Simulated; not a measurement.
# Simulated STM of Cu(111)-(√3×√3)R30°-P, fcc site, part 2 of 2

What would an STM show on Cu(111)-(√3×√3)R30°-P, fcc site at several biases?

Plane-wave DFT, LDA, built-in PAW (the session's first sound run).

So far, work function, upper face (eV): step 2 (relaxation) 5.56.

**3. Images and spectra (continued)**

Band density in the ca plane at fractional y = 0.000, with atoms of Cu and P within 0.2 Å of it.

Ten steps, logarithmic in the rise over the least value, from '0' (0.00 Å⁻³) to '9' (0.43 Å⁻³), each cell a mean:
```
12477211111111222247983221100000000000000000
11243111221112222235652111000000000000000000
11222112221113552222221111100000000000000000
11222111211125884222112222210000000000000000
12222111121113774211223444321000000000000000
12222211222211332111234555532100000000000000
22222211354222221111235556542100000000000000
22222212586222111001235424653100000000000000
22222211575222111011235545643100000000000000
22233211233221111123335666542100000000000000
22355211122111111125643555431000000000000000
23588311111111122127983333211000000000000000
```
Columns run along c (16.0 Å, from fractional 0.29 to 0.93 of the cell), rows up along a (4.4 Å). Atoms in or near the plane, at fractional coordinates: Cu at (0.34, 0.00), Cu at (0.42, 0.33), Cu at (0.50, 0.66), Cu at (0.58, 0.98), P at (0.64, 0.33).

Band density in the ca plane at fractional y = 0.000, with atoms of Cu and P within 0.2 Å of it.

Ten steps, logarithmic in the rise over the least value, from '0' (0.00 × 1e-1 Å⁻³) to '9' (7.59 × 1e-1 Å⁻³), each cell a mean:
```
23587311111111222247984221100000000000000000
12243111221112222234642211000000000000000000
12222111221123553222222211100000000000000000
12222111111125895222222222110000000000000000
12222211122224785211223444321000000000000000
22222211222222343111234555432100000000000000
22222211464222221111234555542100000000000000
22222212687332211101234424653100000000000000
22222212576322211111234545643100000000000000
22333211233222221112334566542100000000000000
23366311122222221124643455431000000000000000
23698411111111222137983333211000000000000000
```
Columns run along c (16.0 Å, from fractional 0.29 to 0.93 of the cell), rows up along a (4.4 Å). Atoms in or near the plane, at fractional coordinates: Cu at (0.34, 0.00), Cu at (0.42, 0.33), Cu at (0.50, 0.66), Cu at (0.58, 0.98), P at (0.64, 0.33).

By hand: a state at energy E under a flat barrier decays with κ = 0.512 √(barrier in eV) Å⁻¹. For the window at +0.1 V the mean barrier is 5.55 − (+0.05) = 5.50 eV, so κ = 1.20 Å⁻¹ for states at the zone centre; the fit gives 1.20 Å⁻¹. The two agree.

Over the biases and setpoints the corrugation runs from 0.12 to 0.72 Å.

**4. The same run with other settings**

A run with a changed input: it repeats the earlier run that gave the images with kpoints.mp_grid.grid from [18, 18, 1] to [4, 4, 1]; its output block differs too.

Input file input.yaml:

```yaml
crystal:
  lattice:
    - [4.4213289857, 0.0, 0.0]
    - [2.2106644929, 3.8289832201, 0.0]
    - [0.0, 0.0, 25.1939832337]
  atoms:
    - { symbol: Cu, position: [1.7e-09, 0.0, 0.3373821409] }
    - { symbol: Cu, position: [0.3333333333, 0.3333333317, 0.3373821409] }
    - { symbol: Cu, position: [0.666666665, 0.6666666683, 0.3373821409] }
    - { symbol: Cu, position: [0.0, 0.6666666667, 0.42010961] }
    - { symbol: Cu, position: [0.3333333333, 0.0, 0.42010961] }
    - { symbol: Cu, position: [0.6666666667, 0.3333333333, 0.42010961] }
    - { symbol: Cu, position: [0.0025128353, 0.330820498, 0.4985241819] }
    - { symbol: Cu, position: [0.3333333333, 0.669179502, 0.4985241819] }
    - { symbol: Cu, position: [0.6641538314, 0.0, 0.4985241819] }
    - { symbol: Cu, position: [-0.0224746808, 0.0, 0.5780876726] }
    - { symbol: Cu, position: [0.3333333333, 0.3558080142, 0.5780876726] }
    - { symbol: Cu, position: [0.6891413475, 0.6441919858, 0.5780876726] }
    - { symbol: P, position: [0.3333333333, 1.0, 0.6374144244] }
kpoints:
  mp_grid: { grid: [4, 4, 1] }
hamiltonian:
  xc: lda
scf:
  occupations: { method: fermi_dirac, width: 0.05 }
  convergence: { dr2_threshold: 1.0e-09 }
  n_extra_bands: 26
efield:
  axis: 3
  dipole_correction: true
  ramp_position: 0.97
  ramp_width: 0.06
output:
  band_densities: [{ e_range: [-0.5, 0] }, { e_range: [0, 0.5] }]
  write_potential: true
  write_density: true
  volumetric_format: npy
```

Started as:

```console
dft run input.yaml --threads 4 --pin off --max-ram 6144MiB --backend cpu --events-out ev --progress --plain --runs-dir out
```

Wall time 8.6 s (4 threads of Intel Xeon at 2.60GHz (Ice Lake), shared host); peak memory 1.2 GiB; 26 s of CPU time.

```csv
quantity,this run,earlier run,difference
"work function, upper face (eV)",5.616,5.550,0.066
"work function, lower face (eV)",5.164,5.111,0.052
dipole along the normal (e·Å),-0.04231,-0.04100,-0.0013
decay constant at -0.5 V (Å⁻¹),1.306,1.296,0.011
"corrugation at -0.5 V, setpoint from 3 Å (Å)",0.6209,0.6546,-0.034
decay constant at +0.5 V (Å⁻¹),1.286,1.252,0.034
"corrugation at +0.5 V, setpoint from 3 Å (Å)",0.8188,0.7132,0.11
```

What moves beyond 0.01 in its unit (for the dipole 0.5 % and 5e-5 e·Å, for corrugations under 0.1 Å a tenth of their size): corrugation at +0.5 V, setpoint from 3 Å (+0.106 Å), work function, upper face (+0.0665 eV), dipole along the normal (-0.00131 e·Å), work function, lower face (+0.0525 eV) and decay constant at +0.5 V (+0.0339 Å⁻¹), among others.

The change shows in the results, which are not taken further.

**5. Varying the input**

An input spoilt on purpose, to show how the run answers: it repeats the earlier run that gave the images with scf.occupations from method: fermi_dirac, width: 0.05 to method: fixed, and scf.max_iter set to 80; its output block differs too.

Edit input.yaml of step 4 so:

```diff
@@ -20,3 +20,3 @@
 kpoints:
-  mp_grid: { grid: [4, 4, 1] }
+  mp_grid: { grid: [18, 18, 1] }
 hamiltonian:
@@ -24,5 +24,6 @@
 scf:
-  occupations: { method: fermi_dirac, width: 0.05 }
+  occupations: { method: fixed }
   convergence: { dr2_threshold: 1.0e-09 }
   n_extra_bands: 26
+  max_iter: 80
 efield:
```

It took 0.1 s on 4 threads; peak memory 0.1 GiB.

The input was rejected at the start.

The program's message: “Error: inconsistent input (scf.occupations.method, magnetization): a σ = 0 step fill (method: fixed, or a smearing width below the step floor) cannot realise an odd electron count (233) without a lock …”

The fault put into the input: fixed occupations, which need whole filled bands.

**6. Outcome**

```json
{"work function": "5.55 eV", "filled states, sample bias -0.1 V, setpoint the mean density at 3 Å": "corrugation 0.69 Å, highest over P", "filled states, sample bias -0.1 V, setpoint the mean density at 5 Å": "corrugation 0.18 Å, highest over P", "filled states, sample bias -0.5 V, setpoint the mean density at 3 Å": "corrugation 0.65 Å, highest over P", "filled states, sample bias -0.5 V, setpoint the mean density at 5 Å": "corrugation 0.20 Å, highest over P", "filled states, sample bias -1 V, setpoint the mean density at 3 Å": "corrugation 0.68 Å, highest over P", "filled states, sample bias -1 V, setpoint the mean density at 5 Å": "corrugation 0.22 Å, highest over P", "empty states, sample bias +0.1 V, setpoint the mean density at 3 Å": "corrugation 0.58 Å, highest over P", "empty states, sample bias +0.1 V, setpoint the mean density at 5 Å": "corrugation 0.12 Å, highest over P", "empty states, sample bias +0.5 V, setpoint the mean density at 3 Å": "corrugation 0.71 Å, highest over P", "empty states, sample bias +0.5 V, setpoint the mean density at 5 Å": "corrugation 0.22 Å, highest over P", "empty states, sample bias +1 V, setpoint the mean density at 3 Å": "corrugation 0.72 Å, highest over P", "empty states, sample bias +1 V, setpoint the mean density at 5 Å": "corrugation 0.24 Å, highest over P"}
```

The bright spots lie over P in the filled states and over P in the empty states, with corrugations from 0.12 to 0.72 Å. Between 3 and 5 Å the density falls as exp(−2κz) with κ from 1.20 to 1.32 Å⁻¹, so the current drops by a factor of 11 to 14 per ångström. Windows of 0.1 eV or less hold few states of the mesh, so their images are sensitive to sampling. The Tersoff-Hamann model takes an s-wave tip and leaves out forces between tip and sample. The in-plane cell was held at the value typed in, not relaxed.

[Logs are printed without paths, hosts, clocks, repeated set-up lines and the standing remarks that a program may print on its own settings, such as how far it seeks lower states.]

[Hosts, paths, dates, database ids (printed as entryN), source tags and the programs' standing remarks are cut or masked in the printed files.]
